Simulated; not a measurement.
# Pulling apart: C2, between Ag (111) faces with pyramids, part 4 of 6

Wanted: the geometry, energy and conductance at each step of a pull.

DFT PBE, plane waves, PAW; relaxation of a junction, electrodes held but for their tips (the session's first sound run).

So far, conductance of the junction (G₀): step 3 (transmission, displacement 0 Å) 0.130; step 5 (displacement 0.3 Å) 0.123.

## 7. Transmission, displacement 0.6 Å

This step: DFT PBE, plane waves, PAW; transmission of a junction between electrodes.

The transmission is computed for this geometry in the same way.

File input.yaml:

```yaml
crystal:
  lattice:
    - [8.8034794258, 0.0, 0.0]
    - [4.4017397129, 7.6240368244, 0.0]
    - [0.0, 0.0, 27.2775920478]
  atoms:
    - { symbol: Ag, position: [0.722222222, 0.722222222, 2.0e-10] }
    - { symbol: Ag, position: [0.722222222, 0.055555556, 2.0e-10] }
    - { symbol: Ag, position: [0.722222222, 0.388888889, 2.0e-10] }
    - { symbol: Ag, position: [0.055555556, 0.722222222, 2.0e-10] }
    - { symbol: Ag, position: [0.0555555557, 0.0555555557, 2.0e-10] }
    - { symbol: Ag, position: [0.0555555557, 0.3888888887, 2.0e-10] }
    - { symbol: Ag, position: [0.388888889, 0.722222222, 2.0e-10] }
    - { symbol: Ag, position: [0.3888888887, 0.0555555557, 2.0e-10] }
    - { symbol: Ag, position: [0.388888889, 0.388888889, 2.0e-10] }
    - { symbol: Ag, position: [0.8333333333, 0.8333333333, 0.0878377982] }
    - { symbol: Ag, position: [0.833333333, 0.166666667, 0.0878377982] }
    - { symbol: Ag, position: [0.833333333, 0.5, 0.0878377982] }
    - { symbol: Ag, position: [0.166666667, 0.833333333, 0.0878377982] }
    - { symbol: Ag, position: [0.1666666667, 0.1666666667, 0.0878377982] }
    - { symbol: Ag, position: [0.166666667, 0.5, 0.0878377982] }
    - { symbol: Ag, position: [0.5, 0.833333333, 0.0878377982] }
    - { symbol: Ag, position: [0.5, 0.166666667, 0.0878377982] }
    - { symbol: Ag, position: [0.5, 0.5, 0.0878377982] }
    - { symbol: Ag, position: [0.9444444443, 0.9444444443, 0.1756755957] }
    - { symbol: Ag, position: [0.944444444, 0.277777778, 0.1756755957] }
    - { symbol: Ag, position: [0.9444444443, 0.6111111113, 0.1756755957] }
    - { symbol: Ag, position: [0.277777778, 0.944444444, 0.1756755957] }
    - { symbol: Ag, position: [0.277777778, 0.277777778, 0.1756755957] }
    - { symbol: Ag, position: [0.277777778, 0.611111111, 0.1756755957] }
    - { symbol: Ag, position: [0.6111111113, 0.9444444443, 0.1756755957] }
    - { symbol: Ag, position: [0.611111111, 0.277777778, 0.1756755957] }
    - { symbol: Ag, position: [0.611111111, 0.611111111, 0.1756755957] }
    - { symbol: Ag, position: [0.3935891605, 0.3935891605, 0.262180131] }
    - { symbol: Ag, position: [0.712821679, 0.3935891605, 0.262180131] }
    - { symbol: Ag, position: [0.3935891605, 0.712821679, 0.262180131] }
    - { symbol: Ag, position: [0.5, 0.5, 0.3563727686] }
    - { symbol: C, position: [0.5, 0.5, 0.4330084801] }
    - { symbol: C, position: [0.5, 0.5, 0.4791537223] }
    - { symbol: Ag, position: [0.5, 0.5, 0.5557894338] }
    - { symbol: Ag, position: [0.6064108395, 0.6064108395, 0.6499820714] }
    - { symbol: Ag, position: [0.287178321, 0.6064108395, 0.6499820714] }
    - { symbol: Ag, position: [0.6064108395, 0.287178321, 0.6499820714] }
    - { symbol: Ag, position: [0.388888889, 0.388888889, 0.7364866067] }
    - { symbol: Ag, position: [0.388888889, 0.722222222, 0.7364866067] }
    - { symbol: Ag, position: [0.3888888887, 0.0555555557, 0.7364866067] }
    - { symbol: Ag, position: [0.722222222, 0.388888889, 0.7364866067] }
    - { symbol: Ag, position: [0.722222222, 0.722222222, 0.7364866067] }
    - { symbol: Ag, position: [0.722222222, 0.055555556, 0.7364866067] }
    - { symbol: Ag, position: [0.0555555557, 0.3888888887, 0.7364866067] }
    - { symbol: Ag, position: [0.055555556, 0.722222222, 0.7364866067] }
    - { symbol: Ag, position: [0.0555555557, 0.0555555557, 0.7364866067] }
    - { symbol: Ag, position: [0.5, 0.5, 0.8243244042] }
    - { symbol: Ag, position: [0.5, 0.833333333, 0.8243244042] }
    - { symbol: Ag, position: [0.5, 0.166666667, 0.8243244042] }
    - { symbol: Ag, position: [0.833333333, 0.5, 0.8243244042] }
    - { symbol: Ag, position: [0.8333333333, 0.8333333333, 0.8243244042] }
    - { symbol: Ag, position: [0.833333333, 0.166666667, 0.8243244042] }
    - { symbol: Ag, position: [0.166666667, 0.5, 0.8243244042] }
    - { symbol: Ag, position: [0.166666667, 0.833333333, 0.8243244042] }
    - { symbol: Ag, position: [0.1666666667, 0.1666666667, 0.8243244042] }
    - { symbol: Ag, position: [0.611111111, 0.611111111, 0.9121622022] }
    - { symbol: Ag, position: [0.6111111113, 0.9444444443, 0.9121622022] }
    - { symbol: Ag, position: [0.611111111, 0.277777778, 0.9121622022] }
    - { symbol: Ag, position: [0.9444444443, 0.6111111113, 0.9121622022] }
    - { symbol: Ag, position: [0.9444444443, 0.9444444443, 0.9121622022] }
    - { symbol: Ag, position: [0.944444444, 0.277777778, 0.9121622022] }
    - { symbol: Ag, position: [0.277777778, 0.611111111, 0.9121622022] }
    - { symbol: Ag, position: [0.277777778, 0.944444444, 0.9121622022] }
    - { symbol: Ag, position: [0.277777778, 0.277777778, 0.9121622022] }
kpoints:
  mp_grid: { grid: [4, 4, 1] }
scf:
  occupations: { method: fermi_dirac, width: 0.1 }
hamiltonian:
  xc: pbe
output:
  transmission:
    leads: [[55, 0]]
    e_range: [-0.42, 0.42]
    de: 0.035
    kmesh: [4, 4]
  write_potential: true
  write_density: true
  volumetric_format: npy
```

Started as:

```bash
$ dft run input.yaml --threads 16 --pin off --max-ram 61440MiB --backend cuda --events-out ev --progress --plain --runs-dir out --max-vram 78GiB
```

Numbers of over 12 decimals in the logs are rounded to 6 here.

The log of the run:

```text
[...]
Crystal: 64 atoms, lattice volume = 1830.819 Å³
Basis set: ecut = 420 eV, 35821 PW (Γ)
Bands: 712, of which v1, the nominal top of the filled ones, is band 593 counted from 1 (592 counted from 0)
Symmetry: 12 space group operations
[...]
k-points: 4 of 16
[...]
transmission: 136 of 136 steps passed
[...]
SCF converged after 16 iterations
[...]
--- Transmission ---
  basis      : 583 plane waves across, 34 finite elements along
  points     : 4, standing for a mesh of 4 x 4
  on the GPU : 4 of these points
[...]
filled         : 2.1 meV over the level at which it is neutral
    channels       : 7.687500e0 a spin
[...]
junction   : crystal 0 to crystal 0, -0.50 to 24.38 Å
    transmission   : 1.048780e-1 a spin
[...]
resistance     : 7.5420e-2 Ω µm² beyond half of each lead's own
```

Run time: 49 s. Hardware: 1 × NVIDIA GB200 with 16 threads of Arm Neoverse V2, shared host; peak memory 6.1 GiB.

The conductance is 0.113 G₀. The conductance is 0.92 times that of the last run that gave one. The lead's Hamiltonian steps by 33.9 meV, which the program calls too much for a lead. The largest term of the program's error estimate is 202 %, from band edges of the leads and from resonances.

## 8. Relaxation of the scattering region, displacement 0.9 Å

This step: DFT PBE, plane waves, PAW; relaxation of a junction, electrodes held but for their tips.

The electrodes are moved to a displacement of 0.9 Å, starting from the last relaxed geometry, with the added length put in thirds behind each tip atom and into one gap between the tips; the free atoms then relax.

The cell differs from the one that the last finished run ended in (c 27.278 → 27.578 Å).

File input.yaml:

```yaml
crystal:
  lattice:
    - [8.8034794258, 0.0, 0.0]
    - [4.4017397129, 7.6240368244, 0.0]
    - [0.0, 0.0, 27.5775920478]
  atoms:
    - { symbol: Ag, position: [0.722222222, 0.722222222, 0.0] }
    - { symbol: Ag, position: [0.722222222, 0.055555556, 0.0] }
    - { symbol: Ag, position: [0.722222222, 0.388888889, 0.0] }
    - { symbol: Ag, position: [0.055555556, 0.722222222, 0.0] }
    - { symbol: Ag, position: [0.055555556, 0.055555556, 0.0] }
    - { symbol: Ag, position: [0.055555556, 0.388888889, 0.0] }
    - { symbol: Ag, position: [0.388888889, 0.722222222, 0.0] }
    - { symbol: Ag, position: [0.388888889, 0.055555556, 0.0] }
    - { symbol: Ag, position: [0.388888889, 0.388888889, 0.0] }
    - { symbol: Ag, position: [0.833333333, 0.833333333, 0.086882264] }
    - { symbol: Ag, position: [0.833333333, 0.166666667, 0.086882264] }
    - { symbol: Ag, position: [0.833333333, 0.5, 0.086882264] }
    - { symbol: Ag, position: [0.166666667, 0.833333333, 0.086882264] }
    - { symbol: Ag, position: [0.166666667, 0.166666667, 0.086882264] }
    - { symbol: Ag, position: [0.166666667, 0.5, 0.086882264] }
    - { symbol: Ag, position: [0.5, 0.833333333, 0.086882264] }
    - { symbol: Ag, position: [0.5, 0.166666667, 0.086882264] }
    - { symbol: Ag, position: [0.5, 0.5, 0.086882264] }
    - { symbol: Ag, position: [0.944444444, 0.944444444, 0.173764527] }
    - { symbol: Ag, position: [0.944444444, 0.277777778, 0.173764527] }
    - { symbol: Ag, position: [0.944444444, 0.611111111, 0.173764527] }
    - { symbol: Ag, position: [0.277777778, 0.944444444, 0.173764527] }
    - { symbol: Ag, position: [0.277777778, 0.277777778, 0.173764527] }
    - { symbol: Ag, position: [0.277777778, 0.611111111, 0.173764527] }
    - { symbol: Ag, position: [0.611111111, 0.944444444, 0.173764527] }
    - { symbol: Ag, position: [0.611111111, 0.277777778, 0.173764527] }
    - { symbol: Ag, position: [0.611111111, 0.611111111, 0.173764527] }
    - { symbol: Ag, position: [0.39358916, 0.39358916, 0.259328031] }
    - { symbol: Ag, position: [0.712821679, 0.39358916, 0.259328031] }
    - { symbol: Ag, position: [0.39358916, 0.712821679, 0.259328031] }
    - { symbol: Ag, position: [0.5, 0.5, 0.356122136] }
    - { symbol: C, position: [0.5, 0.5, 0.431924174] }
    - { symbol: C, position: [0.5, 0.5, 0.481193563] }
    - { symbol: Ag, position: [0.5, 0.5, 0.5569956] }
    - { symbol: Ag, position: [0.60641084, 0.60641084, 0.653789705] }
    - { symbol: Ag, position: [0.287178321, 0.60641084, 0.653789705] }
    - { symbol: Ag, position: [0.60641084, 0.287178321, 0.653789705] }
    - { symbol: Ag, position: [0.388888889, 0.388888889, 0.73935321] }
    - { symbol: Ag, position: [0.388888889, 0.722222222, 0.73935321] }
    - { symbol: Ag, position: [0.388888889, 0.055555556, 0.73935321] }
    - { symbol: Ag, position: [0.722222222, 0.388888889, 0.73935321] }
    - { symbol: Ag, position: [0.722222222, 0.722222222, 0.73935321] }
    - { symbol: Ag, position: [0.722222222, 0.055555556, 0.73935321] }
    - { symbol: Ag, position: [0.055555556, 0.388888889, 0.73935321] }
    - { symbol: Ag, position: [0.055555556, 0.722222222, 0.73935321] }
    - { symbol: Ag, position: [0.055555556, 0.055555556, 0.73935321] }
    - { symbol: Ag, position: [0.5, 0.5, 0.826235473] }
    - { symbol: Ag, position: [0.5, 0.833333333, 0.826235473] }
    - { symbol: Ag, position: [0.5, 0.166666667, 0.826235473] }
    - { symbol: Ag, position: [0.833333333, 0.5, 0.826235473] }
    - { symbol: Ag, position: [0.833333333, 0.833333333, 0.826235473] }
    - { symbol: Ag, position: [0.833333333, 0.166666667, 0.826235473] }
    - { symbol: Ag, position: [0.166666667, 0.5, 0.826235473] }
    - { symbol: Ag, position: [0.166666667, 0.833333333, 0.826235473] }
    - { symbol: Ag, position: [0.166666667, 0.166666667, 0.826235473] }
    - { symbol: Ag, position: [0.611111111, 0.611111111, 0.913117737] }
    - { symbol: Ag, position: [0.611111111, 0.944444444, 0.913117737] }
    - { symbol: Ag, position: [0.611111111, 0.277777778, 0.913117737] }
    - { symbol: Ag, position: [0.944444444, 0.611111111, 0.913117737] }
    - { symbol: Ag, position: [0.944444444, 0.944444444, 0.913117737] }
    - { symbol: Ag, position: [0.944444444, 0.277777778, 0.913117737] }
    - { symbol: Ag, position: [0.277777778, 0.611111111, 0.913117737] }
    - { symbol: Ag, position: [0.277777778, 0.944444444, 0.913117737] }
    - { symbol: Ag, position: [0.277777778, 0.277777778, 0.913117737] }
kpoints:
  mp_grid: { grid: [2, 2, 1] }
scf:
  occupations: { method: fermi_dirac, width: 0.1 }
hamiltonian:
  xc: pbe
relax:
  constraints:
    - { sites: [0, 1, 2, 3, 4, 5, 6, 7, 8, 9, 10, 11, 12, 13, 14, 15, 16, 17, 18, 19, 20, 21, 22, 23, 24, 25, 26, 37, 38, 39, 40, 41, 42, 43, 44, 45, 46, 47, 48, 49, 50, 51, 52, 53, 54, 55, 56, 57, 58, 59, 60, 61, 62, 63] }
  f_tol: 0.05
  max_steps: 45
```

The log of the run:

```text
[...]
Crystal: 64 atoms, lattice volume = 1850.954 Å³
Basis set: ecut = 420 eV, 36243 PW (Γ), exchange–correlation on 120×120×384 points (8 copies of the dense FFT grid, shifted against one another)
Bands: 712, of which v1, the nominal top of the filled ones, is band 593 counted from 1 (592 counted from 0)
Symmetry: 12 space group operations
[...]
k-points: 2 of 4
[...]
- { symbol: Ag, position: [0.388889, 0.388888889, -6.249999725659733e-11] }
    - { symbol: Ag, position: [0.833333, 0.833333, 0.086882] }
    - { symbol: Ag, position: [0.833333333, 0.166667, 0.086882] }
[...]
- { symbol: C, position: [0.5, 0.500000, 0.433721] }
    - { symbol: C, position: [0.5, 0.500000, 0.479397] }
[...]
- { symbol: Ag, position: [0.944444, 0.277777778, 0.913118] }
    - { symbol: Ag, position: [0.277778, 0.611111111, 0.913118] }
    - { symbol: Ag, position: [0.277777778, 0.944444444, 0.913118] }
    - { symbol: Ag, position: [0.277778, 0.277777778, 0.913118] }
[key lines of the parts left out:]
SCF converged after 3 iterations
```

Wall time 5.9 s (1 × NVIDIA GB200 with 16 threads); peak memory 1.6 GiB; 14 s of CPU time.

The steps of the relaxation:

| step | energy less that of the first step (eV) | largest force component (eV/Å) |
| --- | --- | --- |
| 1 | 0.0000 | 5.3367 |
| 2 | -0.2701 | 1.5879 |
| 3 | -0.2882 | 0.3948 |
| 4 | -0.2894 | 0.0059 |
| 5 | -0.2894 | 0.0054 |

The run keeps the 12 symmetry operations that it works with, so distortions that break them were not tested.

The atoms that moved most (Å):

| atom | dx | dy | dz | length |
| --- | --- | --- | --- | --- |
| C33 | 0.000 | 0.000 | -0.050 | 0.050 |
| C32 | 0.000 | 0.000 | 0.050 | 0.050 |
| Ag31 | 0.000 | 0.000 | 0.040 | 0.040 |
| Ag34 | 0.000 | 0.000 | -0.040 | 0.040 |
| Ag28 | 0.004 | 0.002 | 0.011 | 0.012 |
| Ag30 | 0.000 | -0.004 | 0.011 | 0.012 |
| Ag29 | -0.004 | 0.002 | 0.011 | 0.012 |
| Ag35 | -0.004 | -0.002 | -0.011 | 0.012 |

The largest force component on a free atom ends at 0.005 eV/Å, under the limit of 0.05. The apex atoms end 5.46 Å apart, and their nearest bridge atoms lie at 2.10 Å (Ag–C) and 2.10 Å (Ag–C).

## 9. Transmission, displacement 0.9 Å

This step: DFT PBE, plane waves, PAW; transmission of a junction between electrodes.

The transmission is computed for this geometry in the same way.

File input.yaml:

```yaml
crystal:
  lattice:
    - [8.8034794258, 0.0, 0.0]
    - [4.4017397129, 7.6240368244, 0.0]
    - [0.0, 0.0, 27.5775920478]
  atoms:
    - { symbol: Ag, position: [0.722222222, 0.722222222, -1.0e-10] }
    - { symbol: Ag, position: [0.722222222, 0.055555556, -1.0e-10] }
    - { symbol: Ag, position: [0.722222222, 0.388888889, -1.0e-10] }
    - { symbol: Ag, position: [0.055555556, 0.722222222, -1.0e-10] }
    - { symbol: Ag, position: [0.0555555557, 0.0555555557, -1.0e-10] }
    - { symbol: Ag, position: [0.0555555557, 0.3888888887, -1.0e-10] }
    - { symbol: Ag, position: [0.388888889, 0.722222222, -1.0e-10] }
    - { symbol: Ag, position: [0.3888888887, 0.0555555557, -1.0e-10] }
    - { symbol: Ag, position: [0.388888889, 0.388888889, -1.0e-10] }
    - { symbol: Ag, position: [0.8333333333, 0.8333333333, 0.0868822639] }
    - { symbol: Ag, position: [0.833333333, 0.166666667, 0.0868822639] }
    - { symbol: Ag, position: [0.833333333, 0.5, 0.0868822639] }
    - { symbol: Ag, position: [0.166666667, 0.833333333, 0.0868822639] }
    - { symbol: Ag, position: [0.1666666667, 0.1666666667, 0.0868822639] }
    - { symbol: Ag, position: [0.166666667, 0.5, 0.0868822639] }
    - { symbol: Ag, position: [0.5, 0.833333333, 0.0868822639] }
    - { symbol: Ag, position: [0.5, 0.166666667, 0.0868822639] }
    - { symbol: Ag, position: [0.5, 0.5, 0.0868822639] }
    - { symbol: Ag, position: [0.9444444443, 0.9444444443, 0.1737645269] }
    - { symbol: Ag, position: [0.944444444, 0.277777778, 0.1737645269] }
    - { symbol: Ag, position: [0.9444444443, 0.6111111113, 0.1737645269] }
    - { symbol: Ag, position: [0.277777778, 0.944444444, 0.1737645269] }
    - { symbol: Ag, position: [0.277777778, 0.277777778, 0.1737645269] }
    - { symbol: Ag, position: [0.277777778, 0.611111111, 0.1737645269] }
    - { symbol: Ag, position: [0.6111111113, 0.9444444443, 0.1737645269] }
    - { symbol: Ag, position: [0.611111111, 0.277777778, 0.1737645269] }
    - { symbol: Ag, position: [0.611111111, 0.611111111, 0.1737645269] }
    - { symbol: Ag, position: [0.3938606508, 0.3938606508, 0.2597237867] }
    - { symbol: Ag, position: [0.7122786985, 0.3938606508, 0.2597237867] }
    - { symbol: Ag, position: [0.3938606508, 0.7122786985, 0.2597237867] }
    - { symbol: Ag, position: [0.5, 0.5, 0.3575778088] }
    - { symbol: C, position: [0.5, 0.5, 0.4337211623] }
    - { symbol: C, position: [0.5, 0.5, 0.4793965745] }
    - { symbol: Ag, position: [0.5, 0.5, 0.555539928] }
    - { symbol: Ag, position: [0.6061393492, 0.6061393492, 0.6533939502] }
    - { symbol: Ag, position: [0.2877213015, 0.6061393492, 0.6533939502] }
    - { symbol: Ag, position: [0.6061393492, 0.2877213015, 0.6533939502] }
    - { symbol: Ag, position: [0.388888889, 0.388888889, 0.7393532099] }
    - { symbol: Ag, position: [0.388888889, 0.722222222, 0.7393532099] }
    - { symbol: Ag, position: [0.3888888887, 0.0555555557, 0.7393532099] }
    - { symbol: Ag, position: [0.722222222, 0.388888889, 0.7393532099] }
    - { symbol: Ag, position: [0.722222222, 0.722222222, 0.7393532099] }
    - { symbol: Ag, position: [0.722222222, 0.055555556, 0.7393532099] }
    - { symbol: Ag, position: [0.0555555557, 0.3888888887, 0.7393532099] }
    - { symbol: Ag, position: [0.055555556, 0.722222222, 0.7393532099] }
    - { symbol: Ag, position: [0.0555555557, 0.0555555557, 0.7393532099] }
    - { symbol: Ag, position: [0.5, 0.5, 0.8262354729] }
    - { symbol: Ag, position: [0.5, 0.833333333, 0.8262354729] }
    - { symbol: Ag, position: [0.5, 0.166666667, 0.8262354729] }
    - { symbol: Ag, position: [0.833333333, 0.5, 0.8262354729] }
    - { symbol: Ag, position: [0.8333333333, 0.8333333333, 0.8262354729] }
    - { symbol: Ag, position: [0.833333333, 0.166666667, 0.8262354729] }
    - { symbol: Ag, position: [0.166666667, 0.5, 0.8262354729] }
    - { symbol: Ag, position: [0.166666667, 0.833333333, 0.8262354729] }
    - { symbol: Ag, position: [0.1666666667, 0.1666666667, 0.8262354729] }
    - { symbol: Ag, position: [0.611111111, 0.611111111, 0.9131177369] }
    - { symbol: Ag, position: [0.6111111113, 0.9444444443, 0.9131177369] }
    - { symbol: Ag, position: [0.611111111, 0.277777778, 0.9131177369] }
    - { symbol: Ag, position: [0.9444444443, 0.6111111113, 0.9131177369] }
    - { symbol: Ag, position: [0.9444444443, 0.9444444443, 0.9131177369] }
    - { symbol: Ag, position: [0.944444444, 0.277777778, 0.9131177369] }
    - { symbol: Ag, position: [0.277777778, 0.611111111, 0.9131177369] }
    - { symbol: Ag, position: [0.277777778, 0.944444444, 0.9131177369] }
    - { symbol: Ag, position: [0.277777778, 0.277777778, 0.9131177369] }
kpoints:
  mp_grid: { grid: [4, 4, 1] }
scf:
  occupations: { method: fermi_dirac, width: 0.1 }
hamiltonian:
  xc: pbe
output:
  transmission:
    leads: [[55, 0]]
    e_range: [-0.42, 0.42]
    de: 0.035
    kmesh: [4, 4]
  write_potential: true
  write_density: true
  volumetric_format: npy
```

The log of the run:

```text
[...]
Crystal: 64 atoms, lattice volume = 1850.954 Å³
Basis set: ecut = 420 eV, 36243 PW (Γ)
Bands: 712, of which v1, the nominal top of the filled ones, is band 593 counted from 1 (592 counted from 0)
Symmetry: 12 space group operations
[...]
k-points: 4 of 16
[...]
transmission: 136 of 136 steps passed
[...]
SCF converged after 18 iterations
[...]
--- Transmission ---
  basis      : 583 plane waves across, 34 finite elements along
  points     : 4, standing for a mesh of 4 x 4
  on the GPU : 4 of these points
[...]
filled         : 2.4 meV over the level at which it is neutral
    channels       : 7.687500e0 a spin
[...]
junction   : crystal 0 to crystal 0, -0.50 to 24.68 Å
    transmission   : 9.027373e-2 a spin
[...]
resistance     : 8.7305e-2 Ω µm² beyond half of each lead's own
```

It took 51 s on 1 × NVIDIA GB200 with 16 threads; peak memory 6 GiB.

The conductance is 0.0980 G₀. The conductance is 0.87 times that of the last run that gave one. The lead's Hamiltonian steps by 34.2 meV, which the program calls too much for a lead. The largest term of the program's error estimate is 30 %, from the k-mesh.

[end of part 4 of 6]

[Logs are printed without paths, hosts, clocks, repeated set-up lines and the standing remarks that a program may print on its own settings, such as how far it seeks lower states.]

[Hosts, paths, dates, database ids (printed as entryN), source tags and the programs' standing remarks are cut or masked in the printed files.]
